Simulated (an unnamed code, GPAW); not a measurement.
**tolane-4,4'-dithiol between two Cu chains: relaxation, then transmission at several levels**

Aim: the conductance of tolane-4,4'-dithiol between two Cu chains after relaxation, and whether geometry, basis or functional moves it most.

Program: GPAW 26.7.0 and the unnamed code. Level of theory: unnamed-code plane waves; relaxation of the junction with the lead ends held, in the first sound run; inputs show where later runs differ. Results are calculated unless marked as measured.

## Step 1: The starting structure

The cell holds 36 atoms: 12 Cu, 2 S, 8 H and 14 C. Its edges and angles: a = 12.420 Å, b = 13.639 Å, c = 40.486 Å, α = 90.0°, β = 90.0°, γ = 90.0°. Regions: left lead, 6 atoms (6 Cu); channel, 24 atoms (2 S, 8 H and 14 C); right lead, 6 atoms (6 Cu). Vacuum lies along a and b. The structure is stacked along c, and the current runs across the ab planes.

## Step 2: Relaxing the atoms

Transmission follows bond lengths closely, so the atoms between the held lead ends are relaxed first, from a slightly shaken start that lets symmetry break.

Contents of input.yaml:

```yaml
crystal:
  lattice:
    - [12.4199550294, 0.0, 0.0]
    - [0.0, 13.6394318595, 0.0]
    - [0.0, 0.0, 40.4856274977]
  atoms:
    - { symbol: Cu, position: [0.5, 0.5, 0.028405142] }
    - { symbol: Cu, position: [0.5, 0.5, 0.0852154261] }
    - { symbol: Cu, position: [0.5, 0.5, 0.1420257102] }
    - { symbol: Cu, position: [0.5, 0.5, 0.1988359943] }
    - { symbol: Cu, position: [0.4973192998, 0.4993666833, 0.2554512955] }
    - { symbol: Cu, position: [0.499427975, 0.5024608101, 0.3125551972] }
    - { symbol: S, position: [0.3966049584, 0.3864540459, 0.3395193175] }
    - { symbol: H, position: [0.5967226742, 0.4176258008, 0.3767516876] }
    - { symbol: C, position: [0.4245443419, 0.3858541561, 0.3843372031] }
    - { symbol: C, position: [0.5291795951, 0.4027994245, 0.3931750269] }
    - { symbol: H, position: [0.2624294981, 0.3597368638, 0.3974605273] }
    - { symbol: C, position: [0.343433918, 0.3731073862, 0.4058665127] }
    - { symbol: C, position: [0.5514513317, 0.4048430788, 0.4281274049] }
    - { symbol: H, position: [0.6337491313, 0.416713235, 0.4366639103] }
    - { symbol: C, position: [0.3691790035, 0.3753147976, 0.4401845578] }
    - { symbol: C, position: [0.4744658937, 0.3891625597, 0.4508301789] }
    - { symbol: H, position: [0.3014740881, 0.3631678034, 0.4570563316] }
    - { symbol: C, position: [0.4939651189, 0.3945078823, 0.4851347026] }
    - { symbol: C, position: [0.510391761, 0.3934102269, 0.5152463223] }
    - { symbol: C, position: [0.5360566476, 0.3907056578, 0.5486607723] }
    - { symbol: H, position: [0.5767730782, 0.2408820993, 0.552001876] }
    - { symbol: H, position: [0.5027583365, 0.5506036945, 0.5542932002] }
    - { symbol: C, position: [0.5703072849, 0.3063797627, 0.5647513858] }
    - { symbol: C, position: [0.5272812432, 0.4844287166, 0.5670324519] }
    - { symbol: C, position: [0.59596856, 0.306002478, 0.5992713583] }
    - { symbol: C, position: [0.5518575809, 0.4816536192, 0.6015941811] }
    - { symbol: H, position: [0.6153808643, 0.2396263871, 0.6111844253] }
    - { symbol: H, position: [0.5494361924, 0.5516129421, 0.613996938] }
    - { symbol: C, position: [0.5816592805, 0.3940525742, 0.6175192992] }
    - { symbol: S, position: [0.6167341225, 0.3918526323, 0.6584606204] }
    - { symbol: Cu, position: [0.4986734927, 0.5006742259, 0.6884228772] }
    - { symbol: Cu, position: [0.4981236789, 0.4995596041, 0.7451092268] }
    - { symbol: Cu, position: [0.5, 0.5, 0.8011640057] }
    - { symbol: Cu, position: [0.5, 0.5, 0.8579742898] }
    - { symbol: Cu, position: [0.5, 0.5, 0.9147845739] }
    - { symbol: Cu, position: [0.5, 0.5, 0.971594858] }
kpoints:
  mp_grid: { grid: [1, 1, 2] }
hamiltonian:
  xc: pbe
scf:
  occupations: { method: fermi_dirac, width: 0.1 }
relax:
  f_tol: 0.03
  max_steps: 80
  constraints: [{ sites: [0, 1, 2, 3, 32, 33, 34, 35] }]
```

Started as:

```sh
> dft run input.yaml --threads 4 --pin off --max-ram 8192MiB --backend cpu --events-out ev --progress --plain --runs-dir out
```

Numbers of over 12 decimals in the logs are rounded to 6 here.

The log of the run:

```text
Engine: dft, aarch64-unknown-linux-gnu
Pseudopotentials: kind: paw
Pseudopotential: Cu, paw, valence charge 19, recommended cutoff 420 eV (normal), Cu.paw
Pseudopotential: S, paw, valence charge 6, recommended cutoff 420 eV (normal), S.paw
Pseudopotential: H, paw, valence charge 1, recommended cutoff 420 eV (normal), H.paw
Pseudopotential: C, paw, valence charge 4, recommended cutoff 420 eV (normal), C.paw
Functional definition: PBE
  parameter kappa = 0.804
  parameter beta = 0.066725
  exchange = pbe_x(kappa = kappa, mu = beta*pi^2/3)
  correlation = pbe_c(beta = beta)
Crystal: 36 atoms, lattice volume = 6858.311 Å³
Basis set: ecut = 420 eV, 134115 PW (Γ), exchange–correlation on 180×192×576 points (8 copies of the dense FFT grid, shifted against one another)
Bands: 188, of which v1, the nominal top of the filled ones, is band 152 counted from 1 (151 counted from 0)
Symmetry: 1 space group operations
Space group: P1 (ITA 1), of the structure as read, at distance tolerance 1.9e-4 Å
k-points: 2
Non-local potential: Cu, projectors of the file, l = 0: 3, l = 1: 2, l = 2: 3, l = 3: 1
Non-local potential: S, projectors of the file, l = 0: 2, l = 1: 2, l = 2: 2
Non-local potential: H, projectors of the file, l = 0: 2, l = 1: 1
Non-local potential: C, projectors of the file, l = 0: 2, l = 1: 2, l = 2: 1
PAW form: soft (Blöchl's): semilocal exchange-correlation on the pseudo side does not see the compensation charge
PAW one-centre angular grid: Cu, 590 points (default); XC on 64 Gauss nodes
PAW one-centre angular grid: S, 110 points (default); XC on 64 Gauss nodes
PAW one-centre angular grid: H, 110 points (default); XC on 64 Gauss nodes
PAW one-centre angular grid: C, 110 points (default); XC on 64 Gauss nodes
Initial density: superposition of atomic densities (neutral atoms: chi_scale 0, normalization atom), corrected by the library's trained network
Initial wavefunctions: pseudopotential atomic-orbital guess
Functional: x = pbe(κ = 0.804, μ = 0.219515), c = pbe(β = 0.066725)
SCF iter   1: F=—  HF=-84919.143067 eV  |F-HF|=—  |Δ(HF+E_count)|=         —  Δρ=2.27e-3  dr2=8.87e-1  ethr=1.77e-3  ⟨swp⟩=18.5  Hψ=2089  notcnv=0  defer=36
preconditioner: auto → LDOS  [insulator: Δε(μ)=0.409 eV  Ē_g=7.205 eV  σ=0.100 eV  W_gap=0.57  n_scr=500 (ndim 8)  ℏωp=6.5 eV  f_vac=0.863  D(μ)=16.65/eV (n_scr^D=32)  ε∞_Penn≈1.8  β→1.0]
SCF iter   2: F=—  HF=-84919.083928 eV  |F-HF|=—  |Δ(HF+E_count)|=   5.91e-2  Δρ=1.69e-3  dr2=4.30e-1  ethr=2.92e-4  ⟨swp⟩=3.0  Hψ=642  notcnv=0  defer=40
SCF iter   3: F=—  HF=-84919.062552 eV  |F-HF|=—  |Δ(HF+E_count)|=   2.14e-2  Δρ=9.85e-4  dr2=8.70e-2  ethr=1.41e-4  ⟨swp⟩=2.0  Hψ=575  notcnv=0  defer=40
SCF iter   4: F=—  HF=-84919.058360 eV  |F-HF|=—  |Δ(HF+E_count)|=   4.19e-3  Δρ=4.50e-4  dr2=1.58e-2  ethr=2.86e-5  ⟨swp⟩=2.0  Hψ=495  notcnv=0  defer=40
SCF iter   5: F=—  HF=-84919.060192 eV  |F-HF|=—  |Δ(HF+E_count)|=   1.83e-3  Δρ=3.09e-4  dr2=6.03e-3  ethr=5.18e-6  ⟨swp⟩=2.0  Hψ=546  notcnv=0  defer=40
SCF iter   6: F=—  HF=-84919.061330 eV  |F-HF|=—  |Δ(HF+E_count)|=   1.14e-3  Δρ=1.62e-4  dr2=2.13e-3  ethr=1.98e-6  ⟨swp⟩=2.0  Hψ=514  notcnv=0  defer=40
SCF iter   7: F=—  HF=-84919.062076 eV  |F-HF|=—  |Δ(HF+E_count)|=   7.46e-4  Δρ=5.44e-5  dr2=3.59e-4  ethr=7.02e-7  ⟨swp⟩=2.0  Hψ=398  notcnv=0  defer=40
SCF iter   8: F=—  HF=-84919.062633 eV  |F-HF|=—  |Δ(HF+E_count)|=   5.57e-4  Δρ=3.82e-5  dr2=1.14e-4  ethr=1.18e-7  ⟨swp⟩=2.0  Hψ=527  notcnv=0  defer=40
SCF iter   9: F=—  HF=-84919.062816 eV  |F-HF|=—  |Δ(HF+E_count)|=   1.82e-4  Δρ=1.46e-5  dr2=2.07e-5  ethr=3.76e-8  ⟨swp⟩=2.0  Hψ=385  notcnv=0  defer=40
SCF iter  10: F=-84919.062930 eV  HF=-84919.062896 eV  |F-HF|=3.40e-5  |Δ(HF+E_count)|=   8.04e-5  Δρ=6.98e-6  dr2=4.23e-6  ethr=6.80e-9  ⟨swp⟩=4.0  Hψ=1036  notcnv=0
SCF 1 converged in 10 iterations: F = -84919.062930 eV  dr2 = 4.23e-6
  greatest PAW one-centre occupation: 1.000 electrons in one spin orbital (limit 2), on the Cu atom at site 30 (counted from 0), in its partial waves of l = 0
relax step   1: F+E_penalty+E_count = -84919.06293028 eV  Δ(F+E_penalty+E_count) = +0.000e0 eV  max|allowed force component| = 4.490e0 eV/Å  Δτ_max = 0.0000 Å  (10 SCF iters, dr2 threshold 2.25e-5 eV, accepted)
Initial density: handed on by an earlier stage of this run
Initial wavefunctions: those handed on with the density
iter 1 solved again at ethr=4.44e-4 eV; its pass at ethr=3.10e-3 eV (dr2=1.35e0 eV) is discarded
SCF iter   1: F=—  HF=-84920.320441 eV  |F-HF|=—  |Δ(HF+E_count)|=         —  Δρ=4.97e-3  dr2=1.29e0  ethr=4.44e-4  ⟨swp⟩=1.0  Hψ=1210  notcnv=0  defer=36
preconditioner: auto → LDOS  [insulator: Δε(μ)=0.424 eV  Ē_g=7.213 eV  σ=0.100 eV  W_gap=0.54  n_scr=500 (ndim 8)  ℏωp=6.5 eV  f_vac=0.865  D(μ)=15.87/eV (n_scr^D=28)  ε∞_Penn≈1.8  β→1.0]
SCF iter   2: F=—  HF=-84920.183249 eV  |F-HF|=—  |Δ(HF+E_count)|=   1.37e-1  Δρ=2.23e-3  dr2=5.18e-1  ethr=4.25e-4  ⟨swp⟩=3.0  Hψ=790  notcnv=0  defer=36
SCF iter   3: F=—  HF=-84920.094156 eV  |F-HF|=—  |Δ(HF+E_count)|=   8.91e-2  Δρ=1.84e-3  dr2=1.86e-1  ethr=1.70e-4  ⟨swp⟩=3.0  Hψ=662  notcnv=0  defer=36
SCF iter   4: F=—  HF=-84920.075123 eV  |F-HF|=—  |Δ(HF+E_count)|=   1.90e-2  Δρ=5.67e-4  dr2=2.47e-2  ethr=6.12e-5  ⟨swp⟩=2.0  Hψ=550  notcnv=0  defer=36
SCF iter   5: F=—  HF=-84920.080048 eV  |F-HF|=—  |Δ(HF+E_count)|=   4.93e-3  Δρ=4.20e-4  dr2=1.03e-2  ethr=8.14e-6  ⟨swp⟩=2.0  Hψ=518  notcnv=0  defer=36
SCF iter   6: F=—  HF=-84920.083497 eV  |F-HF|=—  |Δ(HF+E_count)|=   3.45e-3  Δρ=2.73e-4  dr2=4.85e-3  ethr=3.40e-6  ⟨swp⟩=2.0  Hψ=534  notcnv=0  defer=36
SCF iter   7: F=—  HF=-84920.085854 eV  |F-HF|=—  |Δ(HF+E_count)|=   2.36e-3  Δρ=8.97e-5  dr2=5.51e-4  ethr=1.60e-6  ⟨swp⟩=2.0  Hψ=389  notcnv=0  defer=36
SCF iter   8: F=—  HF=-84920.086142 eV  |F-HF|=—  |Δ(HF+E_count)|=   2.88e-4  Δρ=2.68e-5  dr2=4.99e-5  ethr=1.81e-7  ⟨swp⟩=2.0  Hψ=465  notcnv=0  defer=36
SCF iter   9: F=—  HF=-84920.086395 eV  |F-HF|=—  |Δ(HF+E_count)|=   2.54e-4  Δρ=1.63e-5  dr2=1.69e-5  ethr=1.64e-8  ⟨swp⟩=4.0  Hψ=1099  notcnv=0
SCF iter  10: F=-84920.086504 eV  HF=-84920.086467 eV  |F-HF|=3.63e-5  |Δ(HF+E_count)|=   7.19e-5  Δρ=8.03e-6  dr2=4.66e-6  ethr=5.55e-9  ⟨swp⟩=2.0  Hψ=929  notcnv=0
SCF 2 converged in 10 iterations: F = -84920.086504 eV  dr2 = 4.66e-6
  greatest PAW one-centre occupation: 1.000 electrons in one spin orbital (limit 2), on the Cu atom at site 32 (counted from 0), in its partial waves of l = 0
relax step   2: F+E_penalty+E_count = -84920.08650352 eV  Δ(F+E_penalty+E_count) = -1.024e0 eV  max|allowed force component| = 2.464e0 eV/Å  Δτ_max = 0.1406 Å  (10 SCF iters, dr2 threshold 1.00e-4 eV, accepted)
[...]
relax step  33: F+E_penalty+E_count = -84921.21171811 eV  Δ(F+E_penalty+E_count) = -2.021e-3 eV  max|allowed force component| = 3.777e-2 eV/Å  Δτ_max = 0.0992 Å  (12 SCF iters, accepted)
SCF iter   1: F=—  HF=-84921.497840 eV  |F-HF|=—  |Δ(HF+E_count)|=         —  Δρ=4.56e-3  dr2=9.08e-1  ethr=2.85e-3  ⟨swp⟩=4.0  Hψ=784  notcnv=0  defer=18
preconditioner: auto → LDOS  [metal: Δε(μ)=0.062 eV  Ē_g=7.217 eV  σ=0.100 eV  W_gap=0.15  n_scr=500 (ndim 8)  ℏωp=6.5 eV  f_vac=0.866  D(μ)=14.36/eV (n_scr^D=26)  β→1.0]
SCF iter   2: F=—  HF=-84921.325974 eV  |F-HF|=—  |Δ(HF+E_count)|=   1.72e-1  Δρ=1.93e-3  dr2=4.02e-1  ethr=2.99e-4  ⟨swp⟩=3.0  Hψ=842  notcnv=0  defer=38
SCF iter   3: F=—  HF=-84921.209474 eV  |F-HF|=—  |Δ(HF+E_count)|=   1.16e-1  Δρ=3.45e-4  dr2=5.57e-3  ethr=1.32e-4  ⟨swp⟩=3.0  Hψ=656  notcnv=0  defer=38
SCF iter   4: F=—  HF=-84921.212070 eV  |F-HF|=—  |Δ(HF+E_count)|=   2.60e-3  Δρ=4.17e-4  dr2=7.56e-3  ethr=1.83e-6  ⟨swp⟩=2.0  Hψ=640  notcnv=0  defer=38
SCF iter   5: F=—  HF=-84921.211583 eV  |F-HF|=—  |Δ(HF+E_count)|=   4.87e-4  Δρ=9.21e-5  dr2=3.96e-4  ethr=1.83e-6  ⟨swp⟩=2.0  Hψ=638  notcnv=0  defer=38
SCF iter   6: F=—  HF=-84921.211717 eV  |F-HF|=—  |Δ(HF+E_count)|=   1.33e-4  Δρ=2.48e-5  dr2=4.46e-5  ethr=1.30e-7  ⟨swp⟩=2.0  Hψ=498  notcnv=0  defer=38
SCF iter   7: F=—  HF=-84921.212509 eV  |F-HF|=—  |Δ(HF+E_count)|=   7.93e-4  Δρ=1.40e-5  dr2=1.34e-5  ethr=1.47e-8  ⟨swp⟩=2.0  Hψ=574  notcnv=0  defer=38
SCF iter   8: F=—  HF=-84921.212546 eV  |F-HF|=—  |Δ(HF+E_count)|=   3.65e-5  Δρ=6.91e-6  dr2=4.30e-6  ethr=4.40e-9  ⟨swp⟩=2.0  Hψ=484  notcnv=0  defer=38
SCF iter   9: F=—  HF=-84921.212553 eV  |F-HF|=—  |Δ(HF+E_count)|=   7.07e-6  Δρ=3.77e-6  dr2=1.38e-6  ethr=1.42e-9  ⟨swp⟩=2.0  Hψ=458  notcnv=0  defer=38
SCF iter  10: F=—  HF=-84921.212555 eV  |F-HF|=—  |Δ(HF+E_count)|=   2.51e-6  Δρ=2.41e-6  dr2=5.49e-7  ethr=4.54e-10  ⟨swp⟩=2.0  Hψ=490  notcnv=0  defer=38
SCF iter  11: F=—  HF=-84921.212558 eV  |F-HF|=—  |Δ(HF+E_count)|=   2.42e-6  Δρ=1.35e-6  dr2=1.25e-7  ethr=1.81e-10  ⟨swp⟩=2.0  Hψ=512  notcnv=0  defer=38
SCF iter  12: F=-84921.212559 eV  HF=-84921.212559 eV  |F-HF|=5.49e-7  |Δ(HF+E_count)|=   8.59e-7  Δρ=6.58e-7  dr2=3.09e-8  ethr=3.29e-11  ⟨swp⟩=4.0  Hψ=1147  notcnv=0
SCF 34 converged in 12 iterations: F = -84921.212559 eV  dr2 = 3.09e-8
relax step  34: F+E_penalty+E_count = -84921.21255917 eV  Δ(F+E_penalty+E_count) = -8.411e-4 eV  max|allowed force component| = 2.499e-2 eV/Å  Δτ_max = 0.0935 Å  (12 SCF iters, accepted)
SCF converged after 12 iterations
Free energy (F): -84921.212559 eV
Harris-Foulkes:  -84921.212559 eV  (|F-HF|=5.49e-7)
Internal energy: -84920.692238 eV  (E = F + TS)
E sigma→0 (E₀):  -84920.952399 eV
Entropy (-TS):   -0.520321 eV (-14.453 meV/atom)
Fermi energy:    -4.277073 eV
--- Per-component energies (eV) ---
  E_band       = -9605.505938
  E_kinetic    = 5174.045907
  E_local      = -156169.881209  (includes V_loc(G=0)·N_el)
  E_nonlocal   = 5248.507096
  E_hartree    = 72144.516807
  E_xc         = -1962.367087
  E_vxc        = -2415.549235  (∫ρ·V_xc dr)
  E_paw        = -22657.374590  (= ΣΔE_a)
  E_vpaw       = -5731.649813  (= ΣTr[D̂ρ^β])
  E_aug_tail   = -0.007482  (compensation charges beyond the density's cutoff)
  E_ewald      = 13301.868320
  E_smearing   = -0.520321  (= −TS)
  E_closure    = 0.000000  (closes the sum)
  Σ components = -84921.212559   (vs F -84921.212559, Δ=0.00e0)
--- Forces (eV/Å), atoms counted from 1 ---
  atom   1  Cu    -0.00579199    -0.00814585     0.07437309
  atom   2  Cu    -0.00927851    -0.01594865    -0.07328458
  atom   3  Cu     0.05529554     0.07533430     0.07820547
  atom   4  Cu    -0.04610112    -0.06334000     0.36494207
  atom   5  Cu    -0.00674223    -0.00394887    -0.00613955
  atom   6  Cu     0.00404985     0.00600979     0.00359945
  atom   7  S     -0.00997641    -0.00153595    -0.01543005
  atom   8  H      0.00413088    -0.00002630    -0.00329273
  atom   9  C      0.01849501    -0.01264166     0.02498539
  atom  10  C     -0.01271129     0.00892821    -0.01372517
  atom  11  H      0.00074309     0.00230789     0.00165925
  atom  12  C     -0.00082703     0.00981001    -0.00297772
  atom  13  C     -0.00502096    -0.00341634     0.01431032
  atom  14  H      0.00095119    -0.00316719    -0.00262224
  atom  15  C      0.00192566    -0.00460462     0.00382319
  atom  16  C      0.00025247     0.01262602    -0.02081425
  atom  17  H     -0.00264125     0.00052888     0.00258207
  atom  18  C      0.00671159    -0.00882598     0.01376560
  atom  19  C     -0.00095162    -0.00314126    -0.01875237
  atom  20  C     -0.00420227     0.00268819     0.02037051
  atom  21  H      0.00357896    -0.00102888    -0.00065347
  atom  22  H     -0.00269296     0.00093315     0.00004469
  atom  23  C      0.00028576     0.00115828    -0.00586482
  atom  24  C      0.00607500    -0.00081406    -0.00875806
  atom  25  C     -0.00823032     0.00055511     0.00469036
  atom  26  C      0.00106090    -0.00325138     0.00224425
  atom  27  H      0.00389602    -0.00126018    -0.00157435
  atom  28  H     -0.00338209     0.00064409    -0.00006288
  atom  29  C      0.00486637     0.00413279    -0.00538031
  atom  30  S      0.01324334     0.00036604    -0.00654736
  atom  31  Cu    -0.01086295    -0.00138123     0.00883281
  atom  32  Cu     0.00221344     0.00272253     0.00233939
  atom  33  Cu     0.04133972     0.06265278    -0.35535773
  atom  34  Cu    -0.05559794    -0.08161463    -0.07767914
  atom  35  Cu     0.01004080     0.01778809     0.07200458
  atom  36  Cu     0.00582456     0.00877757    -0.07381452
  max |Σ_I F_I| component: 1.29e-4 eV/Å
--- Relaxed structure (34 steps of the walk, 34 accepted, 0 SCFs on fresh bases) ---
  F+E_penalty+E_count = -84921.21255917 eV   max|allowed force component| = 2.499e-2 eV/Å
  atoms:
    - { symbol: Cu, position: [0.5, 0.500000, 0.028405142] }
    - { symbol: Cu, position: [0.5, 0.500000, 0.0852154261] }
    - { symbol: Cu, position: [0.5, 0.500000, 0.1420257102] }
    - { symbol: Cu, position: [0.5, 0.500000, 0.1988359943] }
    - { symbol: Cu, position: [0.549411, 0.568187, 0.249714] }
    - { symbol: Cu, position: [0.477610, 0.506525, 0.298942] }
    - { symbol: S, position: [0.373265, 0.509881, 0.340891] }
    - { symbol: H, position: [0.586999, 0.475018, 0.375414] }
    - { symbol: C, position: [0.417561, 0.508421, 0.381810] }
    - { symbol: C, position: [0.523131, 0.488667, 0.393289] }
    - { symbol: H, position: [0.255123, 0.542179, 0.397635] }
    - { symbol: C, position: [0.336751, 0.526251, 0.405948] }
    - { symbol: C, position: [0.545925, 0.485900, 0.426810] }
    - { symbol: H, position: [0.627730, 0.470266, 0.435008] }
    - { symbol: C, position: [0.359289, 0.523215, 0.439332] }
    - { symbol: C, position: [0.464814, 0.502539, 0.451004] }
    - { symbol: H, position: [0.295428, 0.536755, 0.457213] }
    - { symbol: C, position: [0.486296, 0.498974, 0.485176] }
    - { symbol: C, position: [0.501430, 0.495983, 0.515250] }
    - { symbol: C, position: [0.523900, 0.491613, 0.549352] }
    - { symbol: H, position: [0.691815, 0.453034, 0.542409] }
    - { symbol: H, position: [0.362761, 0.528039, 0.566035] }
    - { symbol: C, position: [0.629240, 0.468141, 0.560573] }
    - { symbol: C, position: [0.444378, 0.510166, 0.573877] }
    - { symbol: C, position: [0.653104, 0.464178, 0.593855] }
    - { symbol: C, position: [0.468579, 0.506698, 0.607305] }
    - { symbol: H, position: [0.734487, 0.445933, 0.601835] }
    - { symbol: H, position: [0.406007, 0.522008, 0.625459] }
    - { symbol: C, position: [0.573968, 0.484217, 0.618317] }
    - { symbol: S, position: [0.620240, 0.481928, 0.659045] }
    - { symbol: Cu, position: [0.518161, 0.488124, 0.701402] }
    - { symbol: Cu, position: [0.450563, 0.426871, 0.751193] }
    - { symbol: Cu, position: [0.5, 0.500000, 0.801164] }
    - { symbol: Cu, position: [0.5, 0.500000, 0.8579742898] }
    - { symbol: Cu, position: [0.5, 0.500000, 0.9147845739] }
    - { symbol: Cu, position: [0.5, 0.500000, 0.971595] }
```

Wall time 58 min (4 threads of Arm Neoverse N1, shared host); peak memory 7.3 GiB.

The steps of the relaxation (22 of 34):

| step | energy less that of the first step (eV) | largest force component (eV/Å) |
| --- | --- | --- |
| 1 | 0.0000 | 4.4898 |
| 3 | -1.3232 | 1.4751 |
| 4 | -1.4929 | 0.2374 |
| 6 | -1.6539 | 0.1697 |
| 7 | -1.7345 | 0.1808 |
| 9 | -1.8383 | 0.0975 |
| 10 | -1.8618 | 0.1831 |
| 12 | -1.8922 | 0.1134 |
| 14 | -1.9255 | 0.1004 |
| 15 | -1.9410 | 0.1363 |
| 17 | -1.9751 | 0.2016 |
| 18 | -2.0021 | 0.1748 |
| 20 | -2.0437 | 0.1626 |
| 21 | -2.0606 | 0.1646 |
| 23 | -2.0922 | 0.0846 |
| 25 | -2.1120 | 0.0897 |
| 26 | -2.1181 | 0.1041 |
| 28 | -2.1314 | 0.1036 |
| 29 | -2.1372 | 0.1178 |
| 31 | -2.1432 | 0.0835 |
| 32 | -2.1468 | 0.0370 |
| 34 | -2.1496 | 0.0250 |

The atoms that moved most (Å):

| atom | dx | dy | dz | length |
| --- | --- | --- | --- | --- |
| H21 | 1.429 | 2.894 | -0.388 | 3.250 |
| H27 | 1.479 | 2.814 | -0.379 | 3.202 |
| H11 | -0.091 | 2.488 | 0.007 | 2.490 |
| H17 | -0.075 | 2.368 | 0.006 | 2.369 |
| C23 | 0.732 | 2.206 | -0.169 | 2.331 |
| C25 | 0.710 | 2.157 | -0.219 | 2.282 |
| C12 | -0.083 | 2.089 | 0.003 | 2.090 |
| C15 | -0.123 | 2.017 | -0.035 | 2.021 |

This step gave:

```
free energy         : -84921.2126 eV
smearing term TS    : 0.5203 eV
symmetry operations : 1
```

The relaxation lowered the energy of the cell by 2.15 eV.

[end of part 1 of 4]

[Logs are printed without paths, hosts, clocks, repeated set-up lines and the standing remarks that a program may print on its own settings, such as how far it seeks lower states.]

[Hosts, paths, dates, database ids (printed as entryN), source tags and the programs' standing remarks are cut or masked in the printed files.]
